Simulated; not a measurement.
# Screening in LaZn3P3 (P6_3/mmc)

How strongly does LaZn3P3 (P6_3/mmc) screen? Routes: perturbation theory, a sum over states and the RPA step of G0W0.

Main program and level: unnamed code; linear response on r2SCAN, plane waves, PAW.

**1. Starting point**

Symmetry: P6_3/mmc, No. 194, hexagonal system. Conventional cell: a = 4.049 Å, b = 4.049 Å, c = 20.184 Å, α = 90.00°, β = 90.00°, γ = 120.00°. Nearest to La lie 6 P at 2.96 Å. Zn has 3 P at 2.34 Å nearest. Nearest to Zn lie 4 P at 2.40 to 2.48 Å. Nearest to P lie 3 Zn at 2.48 Å and 3 La at 2.96 Å. Nearest to P lie 5 Zn at 2.34 to 2.40 Å. Farther neighbours are not listed.

The cell and positions are those that the Materials Project relaxed with its own functionals (PBE, PBE+U or r2SCAN), kept fixed. Spin-orbit coupling is left out unless a step names it.

**2. Response to a homogeneous field**

The response to a uniform field gives ε∞, a yardstick for the screening that GW builds on its mesh.

This step: dielectric response by perturbation theory, r2SCAN, plane waves, PAW; PAW set soft_1.

input.yaml reads:

```yaml
crystal:
  lattice:
    - [4.049012186, 0.0, 0.0]
    - [-2.024506093, 3.5065474133, 0.0]
    - [0.0, 0.0, 20.18381147]
  atoms:
    - { symbol: La, position: [0.0, 0.0, 0.5] }
    - { symbol: La, position: [0.0, 0.0, 0.0] }
    - { symbol: Zn, position: [0.66666667, 0.33333333, 0.25] }
    - { symbol: Zn, position: [0.33333333, 0.66666667, 0.75] }
    - { symbol: Zn, position: [0.66666667, 0.33333333, 0.63115875] }
    - { symbol: Zn, position: [0.33333333, 0.66666667, 0.36884125] }
    - { symbol: Zn, position: [0.33333333, 0.66666667, 0.13115875] }
    - { symbol: Zn, position: [0.66666667, 0.33333333, 0.86884125] }
    - { symbol: P, position: [0.66666667, 0.33333333, 0.08963959] }
    - { symbol: P, position: [0.33333333, 0.66666667, 0.91036041] }
    - { symbol: P, position: [0.33333333, 0.66666667, 0.58963959] }
    - { symbol: P, position: [0.66666667, 0.33333333, 0.41036041] }
    - { symbol: P, position: [0.66666667, 0.33333333, 0.75] }
    - { symbol: P, position: [0.33333333, 0.66666667, 0.25] }
kpoints:
  mp_grid: { grid: [6, 6, 2] }
hamiltonian:
  xc: r2scan
  pseudopotentials: { kind: paw, paw: { folder: soft_1 } }
scf:
  occupations: { method: fixed }
dielectric: {}
```

On the command line:

```bash
$ dft run input.yaml --threads 3 --pin off --max-ram 92160MiB --backend cuda --events-out ev --progress --plain --runs-dir out --devices 1 --max-vram 13GiB
```

Numbers of over 12 decimals in the logs are rounded to 6 here.

The log of the run:

```text
GPUs: using 1 of 1 available (devices: 1).
Engine: dft, x86_64-unknown-linux-gnu
Pseudopotentials: kind: paw
Pseudopotential: La, paw, valence charge 11, recommended cutoff 500 eV (meta_gga), soft_1/La.paw
Pseudopotential: Zn, paw, valence charge 12, recommended cutoff 500 eV (meta_gga), soft_1/Zn.paw
Pseudopotential: P, paw, valence charge 5, recommended cutoff 500 eV (meta_gga), soft_1/P.paw
Functional definition: r2SCAN
  parameter k0 = 0.174
  parameter k1 = 0.065
  parameter a1 = 4.9479
  exchange = r2scan_x(k0 = k0, k1 = k1, a1 = a1)
  correlation = r2scan_c
device memory: the entry about to start is reckoned to put 4.6 GiB on a device that reports 53.7 GiB free (of which the cap on the GPU budget leaves the run 13.0 GiB)
GPU FFT provider: cuFFT
GPU libraries: cuBLAS 13.8.2, cuFFT 12.4.0, cuSOLVER 12.3.4
Crystal: 14 atoms, lattice volume = 286.571 Å³
Basis set: ecut = 500 eV, 7303 PW (Γ), exchange–correlation on 120×120×600 points (64 copies of the dense FFT grid, shifted against one another)
Bands: 76, of which v1, the nominal top of the filled ones, is band 62 counted from 1 (61 counted from 0)
Symmetry: 24 space group operations
k-points: 26 of 72 (irreducible under 2 space group operations, time reversal used)
Non-local potential: La, projectors of the file, l = 0: 3, l = 1: 2, l = 2: 2, l = 3: 3
Non-local potential: Zn, projectors of the file, l = 0: 2, l = 1: 2, l = 2: 3, l = 3: 1
Non-local potential: P, projectors of the file, l = 0: 2, l = 1: 2, l = 2: 1
PAW form: soft (Blöchl's): semilocal exchange-correlation on the pseudo side does not see the compensation charge
PAW frozen core: La, regenerated for the run's functional (the file was generated under x = pbe(κ = 0.804, μ = 0.219515), c = pbe(β = 0.066725))
PAW frozen core: Zn, regenerated for the run's functional (the file was generated under x = pbe(κ = 0.804, μ = 0.219515), c = pbe(β = 0.066725))
PAW frozen core: P, regenerated for the run's functional (the file was generated under x = pbe(κ = 0.804, μ = 0.219515), c = pbe(β = 0.066725))
PAW one-centre angular grid: La, 974 points (default); XC on 160 Gauss nodes
PAW one-centre angular grid: Zn, 590 points (default); XC on 160 Gauss nodes
PAW one-centre angular grid: P, 302 points (default); XC on 160 Gauss nodes
Initial density: superposition of atomic densities (chi_scale 0.1, normalization cell, long waves kept (reshape's long-wave potential 0.53 eV rms))
Initial wavefunctions: pseudopotential atomic-orbital guess
GPU buffer pool allocated for 135000 grid points (all kernels)
GPU transforms: local potential and band sums: pruned to the plane-wave sphere, on 30×30×150
Functional: x = r2scan, c = r2scan; τ floored in thin density (d = 2e-4 eV/Å³)
SCF iter   1: F=—  HF=-37059.460261 eV  |F-HF|=—  |Δ(HF+E_count)|=         —  Δρ=8.47e-2  dr2=1.83e2  dr2_τ=5.56e-1  ethr=3.10e-3  ⟨swp⟩=5.0  Hψ=8198  notcnv=0  defer=213
preconditioner: auto → Resta (q_TF=auto, 2.373 Å⁻¹)  ε∞=15.3  [insulator: Δε(μ)=0.000 eV  Ē_g=6.347 eV  n_scr=68 (ndim 8)  ℏωp=24.0 eV  f_vac=0.000  ε∞_Penn≈15.3]
SCF iter   2: F=—  HF=-37050.933435 eV  |F-HF|=—  |Δ(HF+E_count)|=    8.53e0  Δρ=4.96e-2  dr2=7.71e0  dr2_τ=8.06e-1  ethr=3.10e-3  ⟨swp⟩=6.2  Hψ=5216  notcnv=0  defer=292
SCF iter   3: F=—  HF=-37049.883280 eV  |F-HF|=—  |Δ(HF+E_count)|=    1.05e0  Δρ=2.53e-2  dr2=2.94e0  dr2_τ=1.91e-2  ethr=3.10e-3  ⟨swp⟩=3.2  Hψ=4152  notcnv=0  defer=283
SCF iter   4: F=—  HF=-37049.630102 eV  |F-HF|=—  |Δ(HF+E_count)|=   2.53e-1  Δρ=2.16e-2  dr2=8.92e-1  dr2_τ=1.72e-2  ethr=2.37e-3  ⟨swp⟩=3.5  Hψ=4840  notcnv=0  defer=299
SCF iter   5: F=—  HF=-37049.345033 eV  |F-HF|=—  |Δ(HF+E_count)|=   2.85e-1  Δρ=5.02e-3  dr2=2.24e-1  dr2_τ=1.99e-3  ethr=7.20e-4  ⟨swp⟩=2.1  Hψ=3621  notcnv=0  defer=303
SCF iter   6: F=—  HF=-37049.321947 eV  |F-HF|=—  |Δ(HF+E_count)|=   2.31e-2  Δρ=1.30e-3  dr2=1.39e-2  dr2_τ=1.22e-4  ethr=1.80e-4  ⟨swp⟩=4.9  Hψ=3594  notcnv=0  defer=312
SCF iter   7: F=—  HF=-37049.322025 eV  |F-HF|=—  |Δ(HF+E_count)|=   7.85e-5  Δρ=1.27e-3  dr2=6.67e-3  dr2_τ=4.81e-5  ethr=1.12e-5  ⟨swp⟩=3.9  Hψ=3569  notcnv=0  defer=312
SCF iter   8: F=—  HF=-37049.322240 eV  |F-HF|=—  |Δ(HF+E_count)|=   2.15e-4  Δρ=1.05e-3  dr2=3.60e-3  dr2_τ=2.50e-5  ethr=5.38e-6  ⟨swp⟩=2.7  Hψ=3089  notcnv=0  defer=312
SCF iter   9: F=—  HF=-37049.321016 eV  |F-HF|=—  |Δ(HF+E_count)|=   1.22e-3  Δρ=2.79e-4  dr2=8.47e-4  dr2_τ=3.68e-6  ethr=2.91e-6  ⟨swp⟩=2.9  Hψ=3488  notcnv=0  defer=309
SCF iter  10: F=—  HF=-37049.320893 eV  |F-HF|=—  |Δ(HF+E_count)|=   1.23e-4  Δρ=1.02e-4  dr2=6.03e-5  dr2_τ=3.39e-7  ethr=6.83e-7  ⟨swp⟩=3.9  Hψ=3778  notcnv=0  defer=312
[...]
SCF iter  15: F=—  HF=-37049.321025 eV  |F-HF|=—  |Δ(HF+E_count)|=   3.63e-8  Δρ=1.04e-6  dr2=3.16e-9  dr2_τ=3.57e-11  ethr=4.43e-11  ⟨swp⟩=2.3  Hψ=3044  notcnv=0  defer=299
SCF iter  16: F=—  HF=-37049.321025 eV  |F-HF|=—  |Δ(HF+E_count)|=  6.62e-10  Δρ=2.22e-7  dr2=1.62e-10  dr2_τ=7.15e-12  ethr=2.54e-12  ⟨swp⟩=2.4  Hψ=3248  notcnv=0  defer=299
SCF iter  17: F=-37049.321025 eV  HF=-37049.321025 eV  |F-HF|=1.02e-10  |Δ(HF+E_count)|=  4.37e-11  Δρ=2.20e-7  dr2=8.69e-11  dr2_τ=8.73e-13  ethr=1.00e-12  ⟨swp⟩=19.5  Hψ=12763  notcnv=0
SCF 1 converged in 17 iterations: F = -37049.321025 eV  dr2 = 8.69e-11
  greatest PAW one-centre occupation: 0.983 electrons in one spin orbital (limit 2), on the Zn atom at site 3 (counted from 0), in its partial waves of l = 2
the response reads at least the filled bands of the reference SCF and the lowest empty band at each k-point, and that SCF's band table does not vouch for those bands. The notice of the band table in this run's record says why
device memory: the entry about to start is reckoned to put 0.1 GiB (of the 0.3 GiB reckoned in all, the device holds 0.3 GiB already) on a device that reports 62.8 GiB free (of which the cap on the GPU budget leaves the run 12.8 GiB)
device memory: the entry about to start is reckoned to put 6.5 GiB (of the 6.7 GiB reckoned in all, the device holds 0.3 GiB already) on a device that reports 58.9 GiB free (of which the cap on the GPU budget leaves the run 12.8 GiB)
DFPT response loops at Γ: preconditioner auto → Resta (q_TF=auto, 2.373 Å⁻¹)  ε∞=12.6 (no band partly filled); β = 1.00, the filter's whole step (`scf.mixing.beta` (0.50) is not read by the response loops at its default; to damp them type it under 1.00, their step now; it binds the ground state too); Broyden in place of MSR1
── the response to a field inside a basis, on 16×16×4 k-points: an SCF that follows is theirs, and a resumed run solves both again ──
device memory: the entry about to start is reckoned to put 2.9 GiB on a device that reports 55.9 GiB free (of which the cap on the GPU budget leaves the run 12.8 GiB)
GPU FFT provider: cuFFT
GPU libraries: cuBLAS 13.8.2, cuFFT 12.4.0, cuSOLVER 12.3.4
Bands: 63, of which v1, the nominal top of the filled ones, is band 62 counted from 1 (61 counted from 0)
k-points: 144 of 1024 (irreducible under 8 space group operations)
Initial density: handed on by an earlier stage of this run
Initial wavefunctions: pseudopotential atomic-orbital guess (no wavefunctions were taken with the density)
GPU buffer pool allocated for 135000 grid points (all kernels)
GPU transforms: band sums: pruned to the plane-wave sphere, on 30×30×150
Eigensolver: Dense (144 Hₖ)
SCF iter   1: F=—  HF=-37048.525388 eV  |F-HF|=—  |Δ(HF+E_count)|=         —  Δρ=6.44e-4  dr2=7.22e-4  dr2_τ=1.01e-4  ethr=1.00e-1
preconditioner: auto → Resta (q_TF=auto, 2.373 Å⁻¹)  ε∞=9.2  [insulator: Δε(μ)=0.420 eV  Ē_g=8.369 eV  n_scr=68 (ndim 8)  ℏωp=24.0 eV  f_vac=0.016  ε∞_Penn≈9.2]
SCF iter   2: F=—  HF=-37048.525499 eV  |F-HF|=—  |Δ(HF+E_count)|=   1.11e-4  Δρ=5.72e-4  dr2=5.08e-4  dr2_τ=6.90e-6  ethr=5.83e-7
SCF iter   3: F=—  HF=-37048.525603 eV  |F-HF|=—  |Δ(HF+E_count)|=   1.04e-4  Δρ=3.41e-4  dr2=1.59e-4  dr2_τ=3.22e-6  ethr=4.09e-7
SCF iter   4: F=—  HF=-37048.525519 eV  |F-HF|=—  |Δ(HF+E_count)|=   8.47e-5  Δρ=5.10e-5  dr2=9.49e-6  dr2_τ=1.95e-7  ethr=1.28e-7
SCF iter   5: F=—  HF=-37048.525522 eV  |F-HF|=—  |Δ(HF+E_count)|=   3.65e-6  Δρ=2.75e-5  dr2=2.07e-6  dr2_τ=7.23e-8  ethr=7.65e-9
SCF iter   6: F=—  HF=-37048.525522 eV  |F-HF|=—  |Δ(HF+E_count)|=   6.09e-8  Δρ=1.21e-5  dr2=2.87e-7  dr2_τ=5.97e-9  ethr=1.67e-9
SCF iter   7: F=-37048.525522 eV  HF=-37048.525522 eV  |F-HF|=1.98e-8  |Δ(HF+E_count)|=   1.63e-8  Δρ=5.41e-6  dr2=7.46e-8  dr2_τ=9.49e-10  ethr=2.31e-10
SCF 1 converged in 7 iterations: F = -37048.525522 eV  dr2 = 7.46e-8
device memory: the entry about to start is reckoned to put 0.1 GiB (of the 1.2 GiB reckoned in all, the device holds 1.1 GiB already) on a device that reports 36.6 GiB free (of which the cap on the GPU budget leaves the run 11.8 GiB)
device memory: the entry about to start is reckoned to put 10.6 GiB on a device that reports 28.7 GiB free (of which the cap on the GPU budget leaves the run 12.7 GiB)
DFPT response loops at Γ: preconditioner auto → Resta (q_TF=auto, 2.373 Å⁻¹)  ε∞=11.9 (no band partly filled); β = 1.00, the filter's whole step (`scf.mixing.beta` (0.50) is not read by the response loops at its default; to damp them type it under 1.00, their step now; it binds the ground state too); Broyden in place of MSR1
SCF converged after 17 iterations
Free energy (F): -37049.321025 eV
Harris-Foulkes:  -37049.321025 eV  (|F-HF|=1.02e-10)
Internal energy: -37049.321025 eV  (E = F + TS)
E sigma→0 (E₀):  -37049.321025 eV
Fermi energy:    8.663643 eV
--- Per-component energies (eV) ---
  E_band       = 62.169821
  E_kinetic    = 1661.913512
  E_local      = -13762.655880  (includes V_loc(G=0)·N_el)
  E_nonlocal   = 5309.715318
  E_hartree    = 5309.938381
  E_xc         = -1100.001453
  E_vxc        = -1017.232395  (∫ρ·V_xc dr)
  E_paw        = -25764.757711  (= ΣΔE_a)
  E_vpaw       = -2797.907796  (= ΣTr[D̂ρ^β])
  E_aug_tail   = 0.000424  (compensation charges beyond the density's cutoff)
  E_vtau       = 48.459448  (kinetic-family band-sum trace: ∫τ·v_τ [+ j·A + Jᵃ·Aᵃ] dr)
  E_ewald      = -8701.969307
  E_core_change = -1.504309  (= ΣΔE_core)
  E_smearing   = -0.000000  (= −TS)
  E_closure    = -0.000000  (closes the sum)
  Σ components = -37049.321025   (vs F -37049.321025, Δ=0.00e0)
--- Band table (eV; the first three rows and the last of 26) ---
  k-point 0: bands = [... 58 lower, 8.4756, 8.4756, 8.6636, 8.6636, 10.0197, 10.0524, 10.3582, 10.4190, ... 10 higher]
  k-point 1: bands = [... 58 lower, 8.5749, 8.5749, 8.5749, 8.5749, 10.0361, 10.0361, 10.3783, 10.3783, ... 10 higher]
  k-point 2: bands = [... 58 lower, 7.7379, 7.9202, 8.0824, 8.2870, 9.8568, 9.8826, 10.3674, 10.7022, ... 10 higher]
  k-point 25: bands = [... 58 lower, 6.6988, 6.6988, 7.3202, 7.3202, 9.8165, 9.8165, 10.5698, 10.5698, ... 10 higher]
--- Dielectric response (ions clamped): 3 representative field directions + reference, inside a basis on a mesh of 1024 k-points (Σ response iterations 18) ---
  ε∞ (high-frequency dielectric tensor):
       11.988930     0.000000     0.000000
       -0.000000    11.988930    -0.000000
        0.000000    -0.000000    12.042404
  Born effective charges Z* (e; rows j = field, columns β = displacement):
    site 0:
         4.06072   -0.00000   -0.00000
        -0.00000    4.06072    0.00000
        -0.00000    0.00000    3.88501
    site 1:
         4.06072   -0.00000    0.00000
        -0.00000    4.06072   -0.00000
         0.00000   -0.00000    3.88501
    site 2:
         1.95014    0.00000    0.00000
         0.00000    1.95014   -0.00000
        -0.00000   -0.00000    1.57682
    site 3:
         1.95014    0.00000    0.00000
         0.00000    1.95014   -0.00000
        -0.00000    0.00000    1.57682
    site 4:
         1.75871    0.00000    0.00000
        -0.00000    1.75871    0.00000
         0.00000   -0.00000    2.50648
    site 5:
         1.75871   -0.00000   -0.00000
        -0.00000    1.75871    0.00000
         0.00000   -0.00000    2.50648
    site 6:
         1.75871   -0.00000    0.00000
         0.00000    1.75871   -0.00000
        -0.00000    0.00000    2.50648
    site 7:
         1.75871   -0.00000    0.00000
        -0.00000    1.75871   -0.00000
        -0.00000    0.00000    2.50648
    site 8:
        -3.70851   -0.00000   -0.00000
         0.00000   -3.70851    0.00000
        -0.00000   -0.00000   -3.24444
    site 9:
        -3.70851   -0.00000   -0.00000
         0.00000   -3.70851    0.00000
        -0.00000   -0.00000   -3.24444
    site 10:
        -3.70851   -0.00000    0.00000
         0.00000   -3.70851   -0.00000
        -0.00000    0.00000   -3.24444
    site 11:
        -3.70851   -0.00000   -0.00000
        -0.00000   -3.70851   -0.00000
        -0.00000    0.00000   -3.24444
    site 12:
        -2.11125    0.00000    0.00000
         0.00000   -2.11125   -0.00000
        -0.00000    0.00000   -3.98591
    site 13:
        -2.11125    0.00000    0.00000
         0.00000   -2.11125   -0.00000
        -0.00000    0.00000   -3.98591
  Z* charge neutrality: 4.232e-2 e pre-enforcement
  solved inside a basis spanned on kpoints, on 16×16×4 k-points, taken by the longest dipole's decay: ε∞ is read to err by 7.5e-2, Z* by 1.0e-1 e (field_mesh: kpoints solves on kpoints); Z* is corrected for what the basis lacks
```

Elapsed: 4.3 min, on 1 × NVIDIA H100 80GB HBM3 (shared by 6 runs) with 3 threads of AMD EPYC 7R13 (Zen 3), shared host; peak memory 13 GiB.

This step gave:

```
stated error of ε∞ : 0.075
```

One over ε∞ averages 0.08, well under the quarter of exact exchange in PBE0, which by this rule of thumb may open the gap too far.

High-frequency dielectric tensor:

```
11.99  0.00  0.00
 0.00 11.99  0.00
 0.00  0.00 12.04
```

Born effective charge (e), principal values of the symmetric part by kind of site:

```csv
atom,atoms with these values,low,middle,high,mean
La1,2,3.89,4.06,4.06,4.00
Zn3,2,1.58,1.95,1.95,1.83
Zn5,4,1.76,1.76,2.51,2.01
P9,4,-3.71,-3.71,-3.24,-3.55
P13,2,-3.99,-2.11,-2.11,-2.74
```

In full for P13:

```
-2.11  0.00  0.00
 0.00 -2.11  0.00
 0.00  0.00 -3.99
```

**3. Independent-particle spectrum**

The independent-particle spectrum shows where the oscillator strength lies, before excitons and local fields.

This step: independent-particle optics on r2SCAN, plane waves, PAW; PAW set soft_1.

Edit input.yaml of step 2 so:

```diff
@@ -27,2 +27,4 @@
   occupations: { method: fixed }
-dielectric: {}
+  n_extra_bands: 196
+output:
+  optics: { e_range: [0, 25], de: 0.1, sigma: 0.2 }
```

The log of the run:

```text
[...]
GPUs: using 1 of 1 available (devices: 1).
[...]
GPU FFT provider: cuFFT
GPU libraries: cuBLAS 13.8.2, cuFFT 12.4.0, cuSOLVER 12.3.4
Crystal: 14 atoms, lattice volume = 286.571 Å³
Basis set: ecut = 500 eV, 7303 PW (Γ), exchange–correlation on 120×120×600 points (64 copies of the dense FFT grid, shifted against one another)
Bands: 258, of which v1, the nominal top of the filled ones, is band 62 counted from 1 (61 counted from 0)
Symmetry: 24 space group operations
[...]
k-points: 14 of 72
[...]
GPU buffer pool allocated for 135000 grid points (all kernels)
[...]
SCF iter   1: F=—  HF=-37059.458983 eV  |F-HF|=—  |Δ(HF+E_count)|=         —  Δρ=8.47e-2  dr2=1.83e2  dr2_τ=5.56e-1  ethr=3.10e-3  ⟨swp⟩=4.0  Hψ=13112  notcnv=0  defer=2580
[...]
SCF iter  18: F=-37049.321025 eV  HF=-37049.321025 eV  |F-HF|=7.28e-12  |Δ(HF+E_count)|=  7.28e-12  Δρ=2.58e-8  dr2=3.59e-12  dr2_τ=2.01e-14  ethr=1.00e-12  ⟨swp⟩=13.7  Hψ=33308  notcnv=0
SCF 1 converged in 18 iterations: F = -37049.321025 eV  dr2 = 3.59e-12
[...]
Optics k sum: 0 of 14 k-points
Optics k sum: 1 of 14 k-points
[...]
Optics k sum: 14 of 14 k-points
[...]
SCF converged after 18 iterations
Free energy (F): -37049.321025 eV
[...]
Internal energy: -37049.321025 eV  (E = F + TS)
E sigma→0 (E₀):  -37049.321025 eV
Fermi energy:    8.663642 eV
[...]
--- Band table (eV; the first three rows and the last of 14) ---
  k-point 0: bands = [... 58 lower, 8.4756, 8.4756, 8.6636, 8.6636, 10.0197, 10.0524, 10.3582, 10.4190, ... 192 higher]
  k-point 1: bands = [... 58 lower, 8.5749, 8.5749, 8.5749, 8.5749, 10.0361, 10.0361, 10.3783, 10.3783, ... 192 higher]
  k-point 2: bands = [... 58 lower, 7.7379, 7.9202, 8.0824, 8.2870, 9.8568, 9.8826, 10.3674, 10.7022, ... 192 higher]
  k-point 13: bands = [... 58 lower, 6.3773, 6.3773, 6.9615, 6.9615, 10.3996, 10.3996, 10.7237, 10.7237, ... 192 higher]
```

It took 2 min on 1 × NVIDIA H100 80GB HBM3 (shared by 6 runs) with 3 threads; peak memory 4.6 GiB; 2.8 min of CPU time.

This step gave:

| Property | Result |
| --- | --- |
| ε∞ without local fields (xx, yy, zz) | 12.30, 12.30, 12.47 |
| electrons in the f-sum (xx, yy, zz) | 77.22, 77.22, 77.22 |
| bands in the explicit sum (the static value is completed to all bands) | 258 |

The sum gives ε∞ = 12.30 and 12.47 without local fields.

The ε₂ has structure finer than the step of the table below, so its rows give means over 0.5 eV, whole bins alone (the curve runs from 0 to 25 eV). Peaks (eV: height): xx=yy 2.80: 20.5, 4.60: 16.7; zz 2.60: 13.1, 3.60: 15.6.

Independent particles, no local fields, Gaussian width 0.2 eV. Table of ε₂ by photon energy; means over each step:

```csv
photon energy (eV),xx=yy,zz
0.5,0,0
1.0,0.0308,0.00274
1.5,1.50,1.73
2.0,3.92,8.48
2.5,12.3,12.3
3.0,18.0,11.7
3.5,14.3,14.7
4.0,12.2,13.6
4.5,15.8,13.6
5.0,12.4,13.5
5.5,9.80,12.1
6.0,8.38,8.30
6.5,6.86,5.54
7.0,5.62,4.62
7.5,4.30,3.68
8.0,3.16,3.01
8.5,2.58,2.65
9.0,2.23,1.99
9.5,1.99,1.77
10.0,1.64,1.55
10.5,1.46,1.43
11.0,1.40,1.51
11.5,1.27,1.36
12.0,1.18,1.11
12.5,1.01,1.17
13.0,0.854,0.991
13.5,0.709,0.917
14.0,0.641,0.763
14.5,0.596,0.622
15.0,0.516,0.519
15.5,0.431,0.458
16.0,0.335,0.374
16.5,0.314,0.359
17.0,0.298,0.326
17.5,0.411,0.352
18.0,0.636,0.708
18.5,0.802,0.849
19.0,0.873,1.14
19.5,0.787,0.870
20.0,0.535,0.496
20.5,0.739,0.745
21.0,0.816,0.933
21.5,0.747,0.748
22.0,0.726,0.713
22.5,0.698,0.567
23.0,0.442,0.343
23.5,0.307,0.311
24.0,0.321,0.294
24.5,0.347,0.332
```

[end of part 1 of 2]

[Paths, hosts, dates, memory and timing lines, banners, echoed tables and standing remarks are left out of the program output.]

[Logs are printed without paths, hosts, clocks, repeated set-up lines and the standing remarks that a program may print on its own settings, such as how far it seeks lower states.]

[Runs of the session that timed out or met a known fault of the program may be left out.]

[Cells called generated may have been cut or substituted from an entry of the Crystallography Open Database or the Materials Project.]

[Hosts, paths, dates, database ids (printed as entryN), source tags and the programs' standing remarks are cut or masked in the printed files.]
